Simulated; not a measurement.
# The 1T-ZrS2 monolayer between two gates

Wanted: Fermi level and gate voltage of the 1T-ZrS2 monolayer as it is charged.

Program: an electronic-structure code. Level of theory: plane-wave DFT, PBE-D3(BJ), built-in PAW (set soft_1); PAW set soft_1. Results are calculated unless marked as measured.

### 1. The starting structure

The cell holds 3 atoms: 2 S and 1 Zr. Its edges and angles: a = 3.680 Å, b = 3.680 Å, c = 37.351 Å, α = 90.0°, β = 90.0°, γ = 120.0°. Vacuum lies along c.

### 2. Relaxing the slab

The starting cell is a guess, so the in-plane lattice and the atoms are relaxed first, with the slab cut off from its images along the normal.

input.yaml reads:

```yaml
crystal:
  lattice:
    - [3.68, 0.0, 0.0]
    - [-1.84, 3.1869734859, 0.0]
    - [0.0, 0.0, 37.3508041319]
  atoms:
    - { symbol: S, position: [0.6666666667, 0.3333333333, 0.4578214686] }
    - { symbol: Zr, position: [0.0, 0.0, 0.5] }
    - { symbol: S, position: [0.3333333333, 0.6666666667, 0.5421785314] }
  periodic: [true, true, false]
kpoints:
  mp_grid: { grid: [12, 12, 1] }
hamiltonian:
  xc: pbe
  dispersion: d3bj
  pseudopotentials: { kind: paw, paw: { folder: soft_1 } }
scf:
  occupations: { method: fermi_dirac, width: 0.05 }
  convergence: { dr2_threshold: 1.0e-09 }
relax:
  f_tol: 0.004
  max_steps: 90
  cell: {}
output:
  write_potential: true
  write_density: true
  volumetric_format: npy
```

Run with:

```
$ dft run input.yaml --threads 4 --pin off --max-ram 8192MiB --backend cpu --events-out ev --progress --plain --runs-dir out
```

Numbers of over 12 decimals in the logs are rounded to 6 here.

What it wrote:

```text
Warning: relax.cell: scf.convergence.dr2_threshold = 1e-9 eV is looser than the 1.73466907448e-10 eV advised for a relaxation that steers and ends on the stress (1e-10 eV for each atom of the cell: 3, times the square of relax.cell.stress_2d_tol = 0.05 N/m over 13.2 Å (the atoms' height at the walk's start and 5 Å past either face), 3.802e-2 GPa, over a crystal's default 0.05). What an SCF threshold leaves in a stress goes as its square root, and in the free energy as the threshold itself, and one threshold admits the most on a small cell: [figures from the program's tests cut] Set scf.convergence.dr2_threshold to 1.73466907448e-10 eV or tighter. [rest of the remark cut]
Engine: dft, aarch64-unknown-linux-gnu
Pseudopotentials: kind: paw
Pseudopotential: S, paw, valence charge 6, recommended cutoff 420 eV (normal), soft_1/S.paw
Pseudopotential: Zr, paw, valence charge 12, recommended cutoff 420 eV (normal), soft_1/Zr.paw
Functional definition: PBE
  parameter kappa = 0.804
  parameter beta = 0.066725
  exchange = pbe_x(kappa = kappa, mu = beta*pi^2/3)
  correlation = pbe_c(beta = beta)
Crystal: 3 atoms, lattice volume = 438.053 Å³
Basis set: ecut = 420 eV, 8561 PW (Γ), exchange–correlation on 50×50×500 points (8 copies of the dense FFT grid, shifted against one another)
Bands: 16, of which v1, the nominal top of the filled ones, is band 12 counted from 1 (11 counted from 0)
Symmetry: 12 space group operations
Space group: P-3m1 (ITA 164), of the structure as read, at distance tolerance 7.6e-5 Å
k-points: 19 of 144
Non-local potential: S, projectors of the file, l = 0: 2, l = 1: 2, l = 2: 1
Non-local potential: Zr, projectors of the file, l = 0: 3, l = 1: 2, l = 2: 2, l = 3: 1
PAW form: soft (Blöchl's): semilocal exchange-correlation on the pseudo side does not see the compensation charge
PAW one-centre angular grid: S, 110 points (default); XC on 64 Gauss nodes
PAW one-centre angular grid: Zr, 590 points (default); XC on 64 Gauss nodes
Initial density: superposition of atomic densities (neutral atoms: chi_scale 0, normalization atom)
Initial wavefunctions: pseudopotential atomic-orbital guess
Functional: x = pbe(κ = 0.804, μ = 0.219515), c = pbe(β = 0.066725)
SCF iter   1: F=—  HF=-5994.068073 eV  |F-HF|=—  |Δ(HF+E_count)|=         —  Δρ=2.02e-2  dr2=3.17e0  ethr=3.10e-3  ⟨swp⟩=16.5  Hψ=3135  notcnv=0
preconditioner: auto → Resta (q_TF=auto, 1.681 Å⁻¹)  ε∞=1.7  [insulator: Δε(μ)=1.760 eV  Ē_g=8.261 eV  σ=0.050 eV  W_gap=1.00  n_scr=18 (ndim 8)  ℏωp=7.1 eV  f_vac=0.800  D(μ)=0.00/eV (n_scr^D=0)  ε∞_Penn≈1.7  vacuum switching on, ρ_ref=4.9e-3 e/Å³]
SCF iter   2: F=—  HF=-5993.403130 eV  |F-HF|=—  |Δ(HF+E_count)|=   6.65e-1  Δρ=1.07e-2  dr2=1.30e0  ethr=3.10e-3  ⟨swp⟩=5.2  Hψ=1027  notcnv=0
SCF iter   3: F=—  HF=-5993.229956 eV  |F-HF|=—  |Δ(HF+E_count)|=   1.73e-1  Δρ=5.63e-3  dr2=1.92e-1  ethr=3.10e-3  ⟨swp⟩=4.3  Hψ=741  notcnv=0
SCF iter   4: F=—  HF=-5993.209708 eV  |F-HF|=—  |Δ(HF+E_count)|=   2.02e-2  Δρ=2.46e-3  dr2=2.52e-2  ethr=8.01e-4  ⟨swp⟩=2.1  Hψ=545  notcnv=0
SCF iter   5: F=—  HF=-5993.212078 eV  |F-HF|=—  |Δ(HF+E_count)|=   2.37e-3  Δρ=5.65e-4  dr2=1.36e-3  ethr=1.05e-4  ⟨swp⟩=3.1  Hψ=648  notcnv=0
SCF iter   6: F=—  HF=-5993.212142 eV  |F-HF|=—  |Δ(HF+E_count)|=   6.41e-5  Δρ=1.06e-4  dr2=8.74e-5  ethr=5.66e-6  ⟨swp⟩=3.1  Hψ=604  notcnv=0
SCF iter   7: F=—  HF=-5993.212105 eV  |F-HF|=—  |Δ(HF+E_count)|=   3.63e-5  Δρ=2.27e-5  dr2=2.83e-6  ethr=3.64e-7  ⟨swp⟩=3.2  Hψ=597  notcnv=0
SCF iter   8: F=—  HF=-5993.212106 eV  |F-HF|=—  |Δ(HF+E_count)|=   4.52e-7  Δρ=9.06e-6  dr2=4.18e-7  ethr=1.18e-8  ⟨swp⟩=3.3  Hψ=692  notcnv=0
SCF iter   9: F=—  HF=-5993.212077 eV  |F-HF|=—  |Δ(HF+E_count)|=   2.85e-5  Δρ=2.06e-6  dr2=2.05e-8  ethr=1.74e-9  ⟨swp⟩=2.9  Hψ=525  notcnv=0
SCF iter  10: F=-5993.212077 eV  HF=-5993.212077 eV  |F-HF|=1.16e-10  |Δ(HF+E_count)|=   2.54e-9  Δρ=3.56e-7  dr2=5.81e-10  ethr=4.17e-12  ⟨swp⟩=11.4  Hψ=2944  notcnv=0
SCF 1 converged in 10 iterations: F = -5993.212077 eV  dr2 = 5.81e-10
  greatest PAW one-centre occupation: 0.996 electrons in one spin orbital (limit 2), on the Zr atom at site 1 (counted from 0), in its partial waves of l = 0
relax step   1: F+E_penalty+E_count = -5993.21207732 eV  Δ(F+E_penalty+E_count) = +0.000e0 eV  max|allowed force component| = 1.356e0 eV/Å  Δτ_max = 0.0000 Å  P = -3.593 N/m  Ω = 438.053 Å³  fix = [c, alpha, beta]  reactions: c +0.000 N/m  (10 SCF iters, accepted)
Crystal: 3 atoms, lattice volume = 434.459 Å³
Basis set: ecut = 420 eV, 8441 PW (Γ), exchange–correlation on 50×50×500 points (8 copies of the dense FFT grid, shifted against one another)
Initial density: handed on by an earlier stage of this run
Initial wavefunctions: those handed on with the density
iter 1 solved again at ethr=1.17e-3 eV; its pass at ethr=3.10e-3 eV (dr2=2.80e-1 eV) is discarded
SCF iter   1: F=—  HF=-5993.413814 eV  |F-HF|=—  |Δ(HF+E_count)|=         —  Δρ=4.48e-3  dr2=3.37e-1  ethr=1.17e-3  ⟨swp⟩=2.0  Hψ=3402  notcnv=0
preconditioner: auto → Resta (q_TF=auto, 1.684 Å⁻¹)  ε∞=1.8  [insulator: Δε(μ)=1.262 eV  Ē_g=7.770 eV  σ=0.050 eV  W_gap=1.00  n_scr=20 (ndim 8)  ℏωp=7.1 eV  f_vac=0.820  D(μ)=0.00/eV (n_scr^D=0)  ε∞_Penn≈1.8  vacuum switching on, ρ_ref=4.4e-3 e/Å³]
SCF iter   2: F=—  HF=-5993.362104 eV  |F-HF|=—  |Δ(HF+E_count)|=   5.17e-2  Δρ=2.94e-3  dr2=9.80e-2  ethr=1.17e-3  ⟨swp⟩=3.6  Hψ=643  notcnv=0
SCF iter   3: F=—  HF=-5993.340965 eV  |F-HF|=—  |Δ(HF+E_count)|=   2.11e-2  Δρ=8.99e-4  dr2=3.37e-3  ethr=4.08e-4  ⟨swp⟩=4.4  Hψ=786  notcnv=0
SCF iter   4: F=—  HF=-5993.340782 eV  |F-HF|=—  |Δ(HF+E_count)|=   1.84e-4  Δρ=2.96e-4  dr2=3.26e-4  ethr=1.40e-5  ⟨swp⟩=3.4  Hψ=671  notcnv=0
SCF iter   5: F=—  HF=-5993.340779 eV  |F-HF|=—  |Δ(HF+E_count)|=   2.19e-6  Δρ=6.24e-5  dr2=2.37e-5  ethr=1.36e-6  ⟨swp⟩=3.3  Hψ=628  notcnv=0
SCF iter   6: F=—  HF=-5993.340817 eV  |F-HF|=—  |Δ(HF+E_count)|=   3.76e-5  Δρ=1.36e-5  dr2=9.56e-7  ethr=9.89e-8  ⟨swp⟩=3.7  Hψ=721  notcnv=0
SCF iter   7: F=—  HF=-5993.340788 eV  |F-HF|=—  |Δ(HF+E_count)|=   2.95e-5  Δρ=2.99e-6  dr2=3.86e-8  ethr=3.98e-9  ⟨swp⟩=3.6  Hψ=682  notcnv=0
SCF iter   8: F=—  HF=-5993.340788 eV  |F-HF|=—  |Δ(HF+E_count)|=   2.40e-8  Δρ=3.66e-7  dr2=1.02e-9  ethr=1.61e-10  ⟨swp⟩=3.2  Hψ=566  notcnv=0
SCF iter   9: F=-5993.340788 eV  HF=-5993.340788 eV  |F-HF|=8.73e-11  |Δ(HF+E_count)|=  3.82e-10  Δρ=7.45e-8  dr2=4.46e-11  ethr=4.17e-12  ⟨swp⟩=12.2  Hψ=2421  notcnv=0
SCF 2 converged in 9 iterations: F = -5993.340788 eV  dr2 = 4.46e-11
  greatest PAW one-centre occupation: 0.997 electrons in one spin orbital (limit 2), on the Zr atom at site 1 (counted from 0), in its partial waves of l = 0
relax step   2: F+E_penalty+E_count = -5993.34078761 eV  Δ(F+E_penalty+E_count) = -1.287e-1 eV  max|allowed force component| = 8.182e-1 eV/Å  Δτ_max = 0.1950 Å  P = +1.663 N/m  Ω = 434.459 Å³  energy of the carried Pulay correction = +2.903e-5 eV  fix = [c, alpha, beta]  reactions: c +0.000 N/m  (9 SCF iters, accepted)
Crystal: 3 atoms, lattice volume = 433.833 Å³
Basis set: ecut = 420 eV, 8417 PW (Γ), exchange–correlation on 50×50×500 points (8 copies of the dense FFT grid, shifted against one another)
iter 1 solved again at ethr=2.42e-4 eV; its pass at ethr=3.10e-3 eV (dr2=5.80e-2 eV) is discarded
SCF iter   1: F=—  HF=-5993.409219 eV  |F-HF|=—  |Δ(HF+E_count)|=         —  Δρ=1.80e-3  dr2=5.44e-2  ethr=2.42e-4  ⟨swp⟩=2.4  Hψ=3033  notcnv=0
preconditioner: auto → Resta (q_TF=auto, 1.684 Å⁻¹)  ε∞=1.8  [insulator: Δε(μ)=1.196 eV  Ē_g=7.796 eV  σ=0.050 eV  W_gap=1.00  n_scr=20 (ndim 8)  ℏωp=7.1 eV  f_vac=0.813  D(μ)=0.00/eV (n_scr^D=0)  ε∞_Penn≈1.8  vacuum switching on, ρ_ref=4.4e-3 e/Å³]
SCF iter   2: F=—  HF=-5993.402450 eV  |F-HF|=—  |Δ(HF+E_count)|=   6.77e-3  Δρ=1.31e-3  dr2=2.22e-2  ethr=2.27e-4  ⟨swp⟩=4.0  Hψ=680  notcnv=0
SCF iter   3: F=—  HF=-5993.398264 eV  |F-HF|=—  |Δ(HF+E_count)|=   4.19e-3  Δρ=3.83e-4  dr2=6.33e-4  ethr=9.26e-5  ⟨swp⟩=3.1  Hψ=601  notcnv=0
SCF iter   4: F=—  HF=-5993.398202 eV  |F-HF|=—  |Δ(HF+E_count)|=   6.20e-5  Δρ=1.16e-4  dr2=4.59e-5  ethr=2.64e-6  ⟨swp⟩=3.5  Hψ=655  notcnv=0
SCF iter   5: F=—  HF=-5993.398217 eV  |F-HF|=—  |Δ(HF+E_count)|=   1.56e-5  Δρ=2.81e-5  dr2=2.84e-6  ethr=1.91e-7  ⟨swp⟩=2.4  Hψ=502  notcnv=0
SCF iter   6: F=—  HF=-5993.398218 eV  |F-HF|=—  |Δ(HF+E_count)|=   7.36e-7  Δρ=5.31e-6  dr2=1.57e-7  ethr=1.18e-8  ⟨swp⟩=3.1  Hψ=643  notcnv=0
SCF iter   7: F=—  HF=-5993.398189 eV  |F-HF|=—  |Δ(HF+E_count)|=   2.94e-5  Δρ=1.08e-6  dr2=4.10e-9  ethr=6.55e-10  ⟨swp⟩=3.4  Hψ=647  notcnv=0
SCF iter   8: F=—  HF=-5993.398189 eV  |F-HF|=—  |Δ(HF+E_count)|=  4.50e-10  Δρ=4.42e-7  dr2=1.07e-9  ethr=4.17e-12  ⟨swp⟩=13.3  Hψ=2649  notcnv=0
SCF iter   9: F=-5993.398189 eV  HF=-5993.398189 eV  |F-HF|=1.82e-11  |Δ(HF+E_count)|=  2.26e-10  Δρ=1.10e-7  dr2=6.39e-11  ethr=4.17e-12  ⟨swp⟩=10.1  Hψ=2014  notcnv=0
SCF 3 converged in 9 iterations: F = -5993.398189 eV  dr2 = 6.39e-11
relax step   3: F+E_penalty+E_count = -5993.39818851 eV  Δ(F+E_penalty+E_count) = -5.740e-2 eV  max|allowed force component| = 5.567e-2 eV/Å  Δτ_max = 0.0769 Å  P = -0.477 N/m  Ω = 433.833 Å³  energy of the carried Pulay correction = +3.412e-5 eV  fix = [c, alpha, beta]  reactions: c -0.000 N/m  (9 SCF iters, accepted)
[...]
relax step   4: F+E_penalty+E_count = -5993.39932108 eV  Δ(F+E_penalty+E_count) = -1.133e-3 eV  max|allowed force component| = 5.818e-3 eV/Å  Δτ_max = 0.0002 Å  P = -0.131 N/m  Ω = 431.663 Å³  energy of the carried Pulay correction = +5.179e-5 eV  fix = [c, alpha, beta]  reactions: c -0.000 N/m  (6 SCF iters, accepted)
[...]
relax step   5: F+E_penalty+E_count = -5993.39944076 eV  Δ(F+E_penalty+E_count) = -1.197e-4 eV  max|allowed force component| = 8.547e-4 eV/Å  Δτ_max = 0.0016 Å  P = +0.002 N/m  Ω = 430.571 Å³  energy of the carried Pulay correction = +6.072e-5 eV  fix = [c, alpha, beta]  reactions: c +0.000 N/m  (6 SCF iters, accepted)
Initial wavefunctions: pseudopotential atomic-orbital guess (no wavefunctions were taken with the density)
iter 1 solved again at ethr=4.54e-7 eV; its pass at ethr=3.10e-3 eV (dr2=1.09e-4 eV) is discarded
SCF iter   1: F=—  HF=-5993.399383 eV  |F-HF|=—  |Δ(HF+E_count)|=         —  Δρ=4.76e-6  dr2=2.33e-8  ethr=4.54e-7  ⟨swp⟩=6.0  Hψ=4602  notcnv=0
eigensolver tolerance schedule: the retry pair's looser diagonalisation over-reported the residual by 4664.97 of it (diagonalisation noise at 2.15 of the residual, at the tolerance the schedule requests for it); recorded, not acted on — ethr = c·dr2/N_el stays at c = 1.0e-1
preconditioner: auto → Resta (q_TF=auto, 1.686 Å⁻¹)  ε∞=1.8  [insulator: Δε(μ)=1.104 eV  Ē_g=7.766 eV  σ=0.050 eV  W_gap=1.00  n_scr=20 (ndim 8)  ℏωp=7.2 eV  f_vac=0.814  D(μ)=0.00/eV (n_scr^D=0)  ε∞_Penn≈1.8  vacuum switching on, ρ_ref=4.4e-3 e/Å³]
SCF iter   2: F=—  HF=-5993.399374 eV  |F-HF|=—  |Δ(HF+E_count)|=   8.94e-6  Δρ=2.57e-6  dr2=2.02e-8  ethr=9.72e-11  ⟨swp⟩=5.8  Hψ=1114  notcnv=0
SCF iter   3: F=—  HF=-5993.399374 eV  |F-HF|=—  |Δ(HF+E_count)|=   1.62e-9  Δρ=1.70e-6  dr2=1.88e-9  ethr=8.41e-11  ⟨swp⟩=2.2  Hψ=416  notcnv=0
SCF iter   4: F=-5993.399374 eV  HF=-5993.399374 eV  |F-HF|=8.38e-10  |Δ(HF+E_count)|=   4.60e-9  Δρ=6.32e-7  dr2=3.04e-10  ethr=4.17e-12  ⟨swp⟩=18.3  Hψ=2976  notcnv=0
SCF 6 converged in 4 iterations: F = -5993.399374 eV  dr2 = 3.04e-10
relax step   6: F+E_penalty+E_count = -5993.39937364 eV  Δ(F+E_penalty+E_count) = +6.712e-5 eV  max|allowed force component| = 8.891e-4 eV/Å  Δτ_max = 0.0000 Å  P = +0.002 N/m  Ω = 430.571 Å³  fix = [c, alpha, beta]  reactions: c +0.000 N/m  stress off target by 2.06e-3 N/m on what of the cell is left free  SCF on the basis re-selected at this cell (its energy is not comparable with the rows above)  (4 SCF iters)
basis re-selected at this cell: Δ(F+E_penalty+E_count) = +6.712e-5 eV, ΔP = +0.001 N/m vs the last step (what re-selecting the basis moved, of the pressure what is left beyond the Pulay correction that the steps carried, after the strain that the cell walked since its last selection, with what the two solves' SCF thresholds leave and, on support functions, any second-order correction that the steps lacked; it is no m [...]
SCF converged after 4 iterations
Free energy (F): -5993.399374 eV
Harris-Foulkes:  -5993.399374 eV  (|F-HF|=8.38e-10)
Internal energy: -5993.399373 eV  (E = F + TS)
E sigma→0 (E₀):  -5993.399373 eV
Entropy (-TS):   -0.000001 eV (-0.000 meV/atom)
Fermi energy:    -5.874565 eV
--- Per-component energies (eV) ---
  E_band       = -485.140271
  E_kinetic    = 526.803559
  E_local      = -37108.463092  (includes V_loc(G=0)·N_el)
  E_nonlocal   = 141.551650
  E_hartree    = 18208.394392
  E_xc         = -333.186845
  E_vxc        = -348.916304  (∫ρ·V_xc dr)
  E_paw        = -4180.362203  (= ΣΔE_a)
  E_vpaw       = -112.904640  (= ΣTr[D̂ρ^β])
  E_aug_tail   = -0.000024  (compensation charges beyond the density's cutoff)
  E_ewald      = 16752.599799
  E_disp       = -0.736610  (pairwise vdW)
  E_smearing   = -0.000001  (= −TS)
  E_closure    = 0.000000  (closes the sum)
  Σ components = -5993.399374   (vs F -5993.399374, Δ=0.00e0)
--- Forces (eV/Å), atoms counted from 1 ---
  atom   1  S      0.00000000     0.00000000    -0.00088907
  atom   2  Zr    -0.00000000     0.00000000     0.00000000
  atom   3  S     -0.00000000    -0.00000000     0.00088907
  max |Σ_I F_I| component: 2.17e-19 eV/Å
--- 2D stress c σ (N/m, compression-positive) ---
        0.002058       0.000000       0.000000
        0.000000       0.002058      -0.000000
        0.000000      -0.000000       0.000000
  P = ½ c Tr σ = 0.0021 N/m
--- Band table (eV; the first three rows and the last of 19) ---
  k-point 0: bands = [... 8 lower, -9.0189, -7.2872, -6.4031, -6.4031, -4.7210, -4.7210, -3.8300, -1.1784]
  k-point 1: bands = [... 8 lower, -8.9759, -7.1153, -6.8755, -6.6085, -4.6525, -4.4703, -3.7290, -1.5370]
  k-point 2: bands = [... 8 lower, -8.8712, -7.8112, -6.9769, -6.8637, -4.7212, -3.9829, -3.4651, -1.9140]
  k-point 18: bands = [... 8 lower, -9.5152, -8.2462, -8.2462, -7.9886, -3.9622, -3.2337, -3.2337, -1.0531]
  the weakly bound empty levels are not read free of the cell's end (no_gap_told)
--- Relaxed structure (5 steps of the walk, 5 accepted, 1 SCFs on fresh bases) ---
  F+E_penalty+E_count = -5993.39937364 eV   max|allowed force component| = 8.891e-4 eV/Å   (the final SCF, on the basis selected at the relaxed cell)
  cell:  # Å, volume = 430.5710 Å³
    - [3.648439, 0, 0]
    - [-1.824220, 3.159641, 0]
    - [0, 0, 37.3508041319]
  atoms:
    - { symbol: S, position: [0.666667, 0.333333, 0.460944] }
    - { symbol: Zr, position: [0, 0, 0.500000] }
    - { symbol: S, position: [0.333333, 0.666667, 0.539056] }
```

Elapsed: 23 s, on 4 threads of Arm Neoverse V1, shared host; peak memory 0.69 GiB; 75 s of CPU time.

Relaxation path:

| step | energy less that of the first step (eV) | largest force component (eV/Å) | volume (Å³) |
| --- | --- | --- | --- |
| 1 | 0.0000 | 1.3559 | 438.05 |
| 2 | -0.1287 | 0.8182 | 434.46 |
| 3 | -0.1861 | 0.0557 | 433.83 |
| 4 | -0.1872 | 0.0058 | 431.66 |
| 5 | -0.1874 | 0.0009 | 430.57 |
| 6* | -0.1873 | 0.0009 | 430.57 |

Relaxation steps marked * repeat the geometry before them on a plane-wave basis chosen anew for their cell, so energy and pressure can jump there.

Forces are held to the 12 operations that the run works with; a distortion that breaks them can't arise in this run.

| cell as run | before | after | change |
| --- | --- | --- | --- |
| a (Å) | 3.680 | 3.648 | -0.9 % |
| b (Å) | 3.680 | 3.648 | -0.9 % |

The atoms that moved most (Å, along periodic axes as changes of fractional coordinates times the final cell, across vacuum about the mean position):

| atom | dx | dy | dz | length |
| --- | --- | --- | --- | --- |
| S1 | 0.000 | 0.000 | 0.117 | 0.117 |
| S3 | 0.000 | 0.000 | -0.117 | 0.117 |

Final coordinates:

```xyz
3
Lattice="3.6484 0.0000 0.0000 -1.8242 3.1596 0.0000 0.0000 0.0000 37.3508" Properties=species:S:1:pos:R:3
S     1.8242    1.0532   17.2166
Zr    0.0000    0.0000   18.6754
S     0.0000    2.1064   20.1342
```

The lattice constant a goes from 3.680 to 3.648 Å.

[end of part 1 of 4]

[Logs are printed without paths, hosts, clocks, repeated set-up lines and the standing remarks that a program may print on its own settings, such as how far it seeks lower states.]

[Hosts, paths, dates, database ids (printed as entryN), source tags and the programs' standing remarks are cut or masked in the printed files.]

[Maps of the electrostatic potential energy from the program leave out the sawtooth potential of an applied field or a dipole correction, so their vacuum need not be flat; planar profiles and work functions include it.]
